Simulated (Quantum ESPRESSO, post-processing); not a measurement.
# 1T-PtTe2, 1 layer: vacuum convergence, part 2 of 2

Which setting serves for 1T-PtTe2, 1 layer? The runs below step through one kind of setting.

Quantum ESPRESSO 7.5; plane-wave DFT, PBE, GBRV ultrasoft pseudopotentials.

So far. Step 3 (Electrostatic potential): Inside the slab this potential holds the local part of the pseudopotentials, which can be repulsive at the nuclei; only its value in the vacuum has a meaning of its own. Step 5 (Electrostatic potential): Counted from each run's own zero (the valence top), the vacuum level differs from the first run's by +0 meV.

### 6. Ground state: 14 Å of vacuum

c4.in reads:

```
&control
  prefix = 'c4'
  outdir = './out'
  pseudo_dir = './pseudo'
  calculation = 'scf'
  tprnfor = .true.
/
&system
  ibrav = 0
  nat = 3
  ntyp = 2
  ecutwfc = 40
  ecutrho = 200
  occupations = 'smearing'
  smearing = 'fd'
  degauss = 0.004
/
&electrons
  conv_thr = 1e-07
  mixing_beta = 0.4
  electron_maxstep = 120
  mixing_mode = 'local-TF'
/
ATOMIC_SPECIES
  Te  127.6000  te_pbe_v1.uspp.F.UPF
  Pt  195.0840  pt_pbe_v1.4.uspp.F.UPF
CELL_PARAMETERS angstrom
  4.02000000000000 0.00000000000000 0.00000000000000
  -2.01000000000000 3.48142212321344 0.00000000000000
  0.00000000000000 0.00000000000000 16.44832677557552
ATOMIC_POSITIONS crystal
  Te  0.666666666667 0.333333333333 0.425575202603
  Pt  0.000000000000 0.000000000000 0.500000000000
  Te  0.333333333333 0.666666666667 0.574424797397
K_POINTS automatic
  6 6 1 0 0 0
```

Launch:

```
OMP_NUM_THREADS=1 mpirun -n 4 pw.x -nk 2 -in c4.in > c4.out
```

Log:

```text
[banner, memory and clock lines left out]
Program PWSCF v.7.5 starts
[...]
Message from routine setup:
[...]
number of electrons       =        28.00
     number of Kohn-Sham states=           18
     kinetic-energy cutoff     =      40.0000  Ry
     charge density cutoff     =     200.0000  Ry
[...]
number of k points=     7  Fermi-Dirac smearing, width (Ry)=  0.0040
[...]
Dense  grid:    74107 G-vectors     FFT dimensions: (  36,  36, 144)
[...]
negative rho (up, down):  1.795E-01 0.000E+00
     Starting wfcs are   20 randomized atomic wfcs
[...]
negative rho (up, down):  1.675E-01 0.000E+00
[...]
estimated scf accuracy    <       1.75973963 Ry
[...]
negative rho (up, down):  1.638E-01 0.000E+00
[...]
estimated scf accuracy    <       0.43892951 Ry
[...]
negative rho (up, down):  1.716E-01 0.000E+00
[...]
estimated scf accuracy    <       0.01259968 Ry
[...]
negative rho (up, down):  1.773E-01 0.000E+00
[...]
estimated scf accuracy    <       0.00289588 Ry
[...]
negative rho (up, down):  1.750E-01 0.000E+00
[...]
estimated scf accuracy    <       0.00267224 Ry
[...]
negative rho (up, down):  1.720E-01 0.000E+00
[...]
estimated scf accuracy    <       0.00019877 Ry
[...]
negative rho (up, down):  1.716E-01 0.000E+00
[...]
estimated scf accuracy    <       0.00003701 Ry
[...]
negative rho (up, down):  1.702E-01 0.000E+00
[...]
estimated scf accuracy    <       0.00007553 Ry
[...]
negative rho (up, down):  1.701E-01 0.000E+00
[...]
estimated scf accuracy    <       0.00000109 Ry
[...]
negative rho (up, down):  1.700E-01 0.000E+00
[...]
estimated scf accuracy    <       0.00000094 Ry
[...]
negative rho (up, down):  1.700E-01 0.000E+00
[...]
the Fermi energy is     0.6984 ev
!    total energy              =    -263.73403946 Ry
     estimated scf accuracy    <       0.00000009 Ry
     smearing contrib. (-TS)   =      -0.00000207 Ry
     internal energy E=F+TS    =    -263.73403738 Ry
[...]
one-electron contribution =    -714.40656603 Ry
     hartree contribution      =     361.23734295 Ry
     xc contribution           =     -85.96943655 Ry
     ewald contribution        =     175.40462225 Ry
     convergence has been achieved in  11 iterations
     negative rho (up, down):  1.700E-01 0.000E+00
[...]
Total force =     0.120062     Total SCF correction =     0.000066
[...]
```

Wall time 7 s (4 MPI ranks of Arm Neoverse V2, shared host); peak memory 0.56 GiB; 28 s of CPU time.

Read from the output:

```
Fermi energy                         : 0.6984 eV
valence top, on the run's zero       : 0.1486 eV
conduction bottom, on the run's zero : 1.222 eV
```

The program's own clock; routines nest. Time by routine:

```csv
routine,wall time (s),calls
PWSCF,6.43,1
electrons,5.8,1
c_bands,2.28,11
cegterg,2.09,44
h_psi,1.56,207
fftw,1.33,4880
mix_rho,1.29,11
vloc_psi,1.29,207
sum_band,1.18,11
newd,0.81,12
ffts,0.64,1251
init_run,0.37,1
v_of_rho,0.32,12
calbec,0.19,267
```

### 7. Potential by pp.x

c4.pot.in reads:

```
&inputpp
  prefix = 'c4'
  outdir = './out'
  filplot = 'c4.pot.dat'
  plot_num = 11
/
```

Launch:

```
OMP_NUM_THREADS=1 mpirun -n 4 pp.x -in c4.pot.in > c4.pot.out
```

Elapsed: 0.9 s, on 4 MPI ranks; peak memory 0.11 GiB.

Counted from each run's own zero (the valence top), the vacuum level differs from the first run's by +1 meV.

### 8. Self-consistent run: 12 Å of vacuum

c6.in is the input of step 6 with these lines changed:

```diff
@@ -1,3 +1,3 @@
 &control
-  prefix = 'c4'
+  prefix = 'c6'
   outdir = './out'
@@ -29,7 +29,7 @@
   -2.01000000000000 3.48142212321344 0.00000000000000
-  0.00000000000000 0.00000000000000 16.44832677557552
+  0.00000000000000 0.00000000000000 14.44832677557552
 ATOMIC_POSITIONS crystal
-  Te  0.666666666667 0.333333333333 0.425575202603
+  Te  0.666666666667 0.333333333333 0.415272999649
   Pt  0.000000000000 0.000000000000 0.500000000000
-  Te  0.333333333333 0.666666666667 0.574424797397
+  Te  0.333333333333 0.666666666667 0.584727000351
 K_POINTS automatic
```

Launch:

```
OMP_NUM_THREADS=1 mpirun -n 4 pw.x -nk 2 -in c6.in > c6.out
```

Log:

```text
[banner, memory and clock lines left out]
Program PWSCF v.7.5 starts
[...]
Message from routine setup:
[...]
number of electrons       =        28.00
     number of Kohn-Sham states=           18
     kinetic-energy cutoff     =      40.0000  Ry
     charge density cutoff     =     200.0000  Ry
[...]
number of k points=     7  Fermi-Dirac smearing, width (Ry)=  0.0040
[...]
Dense  grid:    65175 G-vectors     FFT dimensions: (  36,  36, 125)
[...]
negative rho (up, down):  1.849E-01 0.000E+00
     Starting wfcs are   20 randomized atomic wfcs
[...]
negative rho (up, down):  1.687E-01 0.000E+00
[...]
estimated scf accuracy    <       1.76246414 Ry
[...]
negative rho (up, down):  1.621E-01 0.000E+00
[...]
estimated scf accuracy    <       0.43999492 Ry
[...]
negative rho (up, down):  1.720E-01 0.000E+00
[...]
estimated scf accuracy    <       0.01249869 Ry
[...]
negative rho (up, down):  1.787E-01 0.000E+00
[...]
estimated scf accuracy    <       0.00286721 Ry
[...]
negative rho (up, down):  1.761E-01 0.000E+00
[...]
estimated scf accuracy    <       0.00255108 Ry
[...]
negative rho (up, down):  1.733E-01 0.000E+00
[...]
estimated scf accuracy    <       0.00019595 Ry
[...]
negative rho (up, down):  1.730E-01 0.000E+00
[...]
estimated scf accuracy    <       0.00002639 Ry
[...]
negative rho (up, down):  1.722E-01 0.000E+00
[...]
estimated scf accuracy    <       0.00005067 Ry
[...]
negative rho (up, down):  1.722E-01 0.000E+00
[...]
estimated scf accuracy    <       0.00000056 Ry
[...]
negative rho (up, down):  1.722E-01 0.000E+00
[...]
estimated scf accuracy    <       0.00000077 Ry
[...]
negative rho (up, down):  1.722E-01 0.000E+00
[...]
the Fermi energy is     1.3866 ev
!    total energy              =    -263.73404210 Ry
     estimated scf accuracy    <       0.00000010 Ry
     smearing contrib. (-TS)   =      -0.00000207 Ry
     internal energy E=F+TS    =    -263.73404002 Ry
[...]
one-electron contribution =    -595.67704976 Ry
     hartree contribution      =     302.58034716 Ry
     xc contribution           =     -85.96947901 Ry
     ewald contribution        =     115.33214158 Ry
     convergence has been achieved in  11 iterations
     negative rho (up, down):  1.722E-01 0.000E+00
[...]
Total force =     0.120049     Total SCF correction =     0.000026
[...]
```

Elapsed: 6.4 s, on 4 MPI ranks; peak memory 0.36 GiB; 25 s of CPU time.

This step gave:

- Fermi energy: 1.387 eV
- valence top, on the run's zero: 0.8368 eV
- conduction bottom, on the run's zero: 1.910 eV

The program's own clock; routines nest. Time by routine:

```csv
routine,wall time (s),calls
PWSCF,5.87,1
electrons,5.26,1
c_bands,2.08,11
cegterg,1.88,44
h_psi,1.4,202
fftw,1.2,4906
vloc_psi,1.17,202
mix_rho,1.12,11
sum_band,1.09,11
newd,0.77,12
ffts,0.55,1253
init_run,0.35,1
v_of_rho,0.29,12
calbec,0.17,262
```

### 9. Electrostatic potential

c6.pot.in reads:

```
&inputpp
  prefix = 'c6'
  outdir = './out'
  filplot = 'c6.pot.dat'
  plot_num = 11
/
```

Launch:

```
OMP_NUM_THREADS=1 mpirun -n 4 pp.x -in c6.pot.in > c6.pot.out
```

Wall time 0.88 s (4 MPI ranks); peak memory 0.11 GiB; 3.2 s of CPU time.

This step gave:

```
potential in the middle of the vacuum, over the valence top : 4.816 eV
```

Counted from each run's own zero (the valence top), the vacuum level differs from the first run's by -1 meV.

### 10. SCF with pw.x: 10 Å of vacuum

c8.in is the input of step 8 with these lines changed:

```diff
@@ -1,3 +1,3 @@
 &control
-  prefix = 'c6'
+  prefix = 'c8'
   outdir = './out'
@@ -29,7 +29,7 @@
   -2.01000000000000 3.48142212321344 0.00000000000000
-  0.00000000000000 0.00000000000000 14.44832677557552
+  0.00000000000000 0.00000000000000 12.44832677557552
 ATOMIC_POSITIONS crystal
-  Te  0.666666666667 0.333333333333 0.415272999649
+  Te  0.666666666667 0.333333333333 0.401660407069
   Pt  0.000000000000 0.000000000000 0.500000000000
-  Te  0.333333333333 0.666666666667 0.584727000351
+  Te  0.333333333333 0.666666666667 0.598339592931
 K_POINTS automatic
```

Launch:

```
OMP_NUM_THREADS=1 mpirun -n 4 pw.x -nk 2 -in c8.in > c8.out
```

Log:

```text
[banner, memory and clock lines left out]
Program PWSCF v.7.5 starts
[...]
Message from routine setup:
[...]
number of electrons       =        28.00
     number of Kohn-Sham states=           18
     kinetic-energy cutoff     =      40.0000  Ry
     charge density cutoff     =     200.0000  Ry
[...]
number of k points=     7  Fermi-Dirac smearing, width (Ry)=  0.0040
[...]
Dense  grid:    56229 G-vectors     FFT dimensions: (  36,  36, 108)
[...]
negative rho (up, down):  1.798E-01 0.000E+00
     Starting wfcs are   20 randomized atomic wfcs
[...]
negative rho (up, down):  1.668E-01 0.000E+00
[...]
estimated scf accuracy    <       1.76588408 Ry
[...]
negative rho (up, down):  1.620E-01 0.000E+00
[...]
estimated scf accuracy    <       0.44060762 Ry
[...]
negative rho (up, down):  1.698E-01 0.000E+00
[...]
estimated scf accuracy    <       0.01221294 Ry
[...]
negative rho (up, down):  1.749E-01 0.000E+00
[...]
estimated scf accuracy    <       0.00275055 Ry
[...]
negative rho (up, down):  1.727E-01 0.000E+00
[...]
estimated scf accuracy    <       0.00239962 Ry
[...]
negative rho (up, down):  1.705E-01 0.000E+00
[...]
estimated scf accuracy    <       0.00017310 Ry
[...]
negative rho (up, down):  1.704E-01 0.000E+00
[...]
estimated scf accuracy    <       0.00001060 Ry
[...]
negative rho (up, down):  1.702E-01 0.000E+00
[...]
estimated scf accuracy    <       0.00002651 Ry
[...]
negative rho (up, down):  1.702E-01 0.000E+00
[...]
estimated scf accuracy    <       0.00000053 Ry
[...]
negative rho (up, down):  1.702E-01 0.000E+00
[...]
estimated scf accuracy    <       0.00000023 Ry
[...]
negative rho (up, down):  1.702E-01 0.000E+00
[...]
the Fermi energy is     2.2968 ev
!    total energy              =    -263.73400047 Ry
     estimated scf accuracy    <       0.00000001 Ry
     smearing contrib. (-TS)   =      -0.00000209 Ry
     internal energy E=F+TS    =    -263.73399838 Ry
[...]
one-electron contribution =    -478.69661146 Ry
     hartree contribution      =     245.02534009 Ry
     xc contribution           =     -85.96936021 Ry
     ewald contribution        =      55.90663320 Ry
     convergence has been achieved in  11 iterations
     negative rho (up, down):  1.702E-01 0.000E+00
[...]
Total force =     0.120048     Total SCF correction =     0.000081
[...]
```

Run time: 5.3 s. Hardware: 4 MPI ranks; peak memory 0.33 GiB.

This step gave:

* free energy: -3588.2839 eV
* Fermi energy: 2.297 eV
* valence top, on the run's zero: 1.747 eV
* conduction bottom, on the run's zero: 2.820 eV
* gap by band count: 1.073 eV

The program's own clock; routines nest. Time by routine:

```csv
routine,wall time (s),calls
PWSCF,4.77,1
electrons,4.23,1
c_bands,1.64,11
cegterg,1.53,44
h_psi,1.12,184
fftw,0.94,4860
vloc_psi,0.92,184
mix_rho,0.9,11
sum_band,0.89,11
newd,0.62,12
ffts,0.41,1253
init_run,0.31,1
v_of_rho,0.24,12
calbec,0.15,244
```

### 11. Electrostatic potential

c8.pot.in reads:

```
&inputpp
  prefix = 'c8'
  outdir = './out'
  filplot = 'c8.pot.dat'
  plot_num = 11
/
```

Launch:

```
OMP_NUM_THREADS=1 mpirun -n 4 pp.x -in c8.pot.in > c8.pot.out
```

Run time: 0.86 s. Hardware: 4 MPI ranks; peak memory 0.11 GiB; 3.1 s of CPU time.

Numbers from this step:

| Quantity | Value |
| --- | --- |
| potential in the middle of the vacuum, over the valence top | 4.811 eV |

Counted from each run's own zero (the valence top), the vacuum level differs from the first run's by -6 meV.

### 12. SCF with pw.x: 8 Å of vacuum

c10.in is the input of step 10 with these lines changed:

```diff
@@ -1,3 +1,3 @@
 &control
-  prefix = 'c8'
+  prefix = 'c10'
   outdir = './out'
@@ -29,7 +29,7 @@
   -2.01000000000000 3.48142212321344 0.00000000000000
-  0.00000000000000 0.00000000000000 12.44832677557552
+  0.00000000000000 0.00000000000000 10.44832677557552
 ATOMIC_POSITIONS crystal
-  Te  0.666666666667 0.333333333333 0.401660407069
+  Te  0.666666666667 0.333333333333 0.382836418301
   Pt  0.000000000000 0.000000000000 0.500000000000
-  Te  0.333333333333 0.666666666667 0.598339592931
+  Te  0.333333333333 0.666666666667 0.617163581699
 K_POINTS automatic
```

Launch:

```
OMP_NUM_THREADS=1 mpirun -n 4 pw.x -nk 2 -in c10.in > c10.out
```

Log:

```text
[banner, memory and clock lines left out]
Program PWSCF v.7.5 starts
[...]
Message from routine setup:
[...]
number of electrons       =        28.00
     number of Kohn-Sham states=           18
     kinetic-energy cutoff     =      40.0000  Ry
     charge density cutoff     =     200.0000  Ry
[...]
number of k points=     7  Fermi-Dirac smearing, width (Ry)=  0.0040
[...]
Dense  grid:    47081 G-vectors     FFT dimensions: (  36,  36,  90)
[...]
negative rho (up, down):  1.801E-01 0.000E+00
     Starting wfcs are   20 randomized atomic wfcs
[...]
negative rho (up, down):  1.659E-01 0.000E+00
[...]
estimated scf accuracy    <       1.77540617 Ry
[...]
negative rho (up, down):  1.602E-01 0.000E+00
[...]
estimated scf accuracy    <       0.43892511 Ry
[...]
negative rho (up, down):  1.678E-01 0.000E+00
[...]
estimated scf accuracy    <       0.01129914 Ry
[...]
negative rho (up, down):  1.728E-01 0.000E+00
[...]
estimated scf accuracy    <       0.00257397 Ry
[...]
negative rho (up, down):  1.712E-01 0.000E+00
[...]
estimated scf accuracy    <       0.00207888 Ry
[...]
negative rho (up, down):  1.705E-01 0.000E+00
[...]
estimated scf accuracy    <       0.00016740 Ry
[...]
negative rho (up, down):  1.705E-01 0.000E+00
[...]
estimated scf accuracy    <       0.00001380 Ry
[...]
negative rho (up, down):  1.705E-01 0.000E+00
[...]
estimated scf accuracy    <       0.00000779 Ry
[...]
negative rho (up, down):  1.705E-01 0.000E+00
[...]
estimated scf accuracy    <       0.00000019 Ry
[...]
negative rho (up, down):  1.705E-01 0.000E+00
[...]
estimated scf accuracy    <       0.00000015 Ry
[...]
negative rho (up, down):  1.705E-01 0.000E+00
[...]
the Fermi energy is     3.5611 ev
!    total energy              =    -263.73377597 Ry
     estimated scf accuracy    <       0.00000001 Ry
     smearing contrib. (-TS)   =      -0.00000227 Ry
     internal energy E=F+TS    =    -263.73377370 Ry
[...]
one-electron contribution =    -364.47926209 Ry
     hartree contribution      =     189.21593170 Ry
     xc contribution           =     -85.97004825 Ry
     ewald contribution        =      -2.50039506 Ry
     convergence has been achieved in  11 iterations
     negative rho (up, down):  1.705E-01 0.000E+00
[...]
Total force =     0.119850     Total SCF correction =     0.000138
[...]
```

Run time: 4.1 s. Hardware: 4 MPI ranks; peak memory 0.37 GiB.

Numbers from this step:

| Quantity | Value |
| --- | --- |
| free energy | -3588.2808 eV |
| Fermi energy | 3.561 eV |
| valence top, on the run's zero | 3.012 eV |
| conduction bottom, on the run's zero | 4.080 eV |
| gap by band count | 1.067 eV |

### 13. Electrostatic potential

c10.pot.in reads:

```
&inputpp
  prefix = 'c10'
  outdir = './out'
  filplot = 'c10.pot.dat'
  plot_num = 11
/
```

Launch:

```
OMP_NUM_THREADS=1 mpirun -n 4 pp.x -in c10.pot.in > c10.pot.out
```

Elapsed: 0.84 s, on 4 MPI ranks; peak memory 0.11 GiB; 3 s of CPU time.

Read from the output:

| Property | Result |
| --- | --- |
| potential in the middle of the vacuum, over the valence top | 4.787 eV |

Counted from each run's own zero (the valence top), the vacuum level differs from the first run's by -30 meV.

### 14. The series side by side

All levels:

```csv
level,vacuum level over the valence top (eV),its change from the first (meV),energy from the first (meV an atom),SCF iterations,wall time (s),peak memory (GiB),CPU time (s)
24 Å of vacuum,4.817,0,0,13,13.53,0.6,53.76
18 Å of vacuum,4.817,0.4446,-0.0171,13,10.17,0.51,40.35
14 Å of vacuum,4.817,0.5242,-0.03501,11,6.98,0.56,27.6
12 Å of vacuum,4.816,-0.7831,-0.04698,11,6.42,0.36,25.34
10 Å of vacuum,4.811,-5.884,0.1419,11,5.32,0.33,20.94
8 Å of vacuum,4.787,-29.71,1.16,11,4.11,0.37,16.11
```

### 15. What came out

* vacuum level over the valence top, 24 Å of vacuum: 4.817 eV
* cheapest step of the main series that, with all steps before it, keeps the vacuum level within 20 meV of the first: 10 Å of vacuum: -6 meV, 21 s of CPU time against 54 s
* setting with the largest shift of the level: 8 Å of vacuum: -30 meV

In words: The cheapest step of the main series that, with all steps before it, keeps the vacuum level within 20 meV of the first is 10 Å of vacuum: -6 meV, 21 s of CPU time against 54 s. Over the series the energy moves by up to 1.16 meV an atom and the vacuum level by up to 30 meV. The level is read in the middle of the vacuum, where a short gap still holds the tails of both faces. The times come from a shared host and are rough. Peak memory is sampled during the run and can miss the peak. The geometry is as built, not relaxed.

[Logs are printed without paths, hosts, clocks, repeated set-up lines and the standing remarks that a program may print on its own settings, such as how far it seeks lower states.]

[Hosts, paths, dates, database ids (printed as entryN), source tags and the programs' standing remarks are cut or masked in the printed files.]

[Maps of the electrostatic potential energy from the unnamed code leave out the sawtooth potential of an applied field or a dipole correction, so their vacuum need not be flat; planar profiles and work functions include it.]
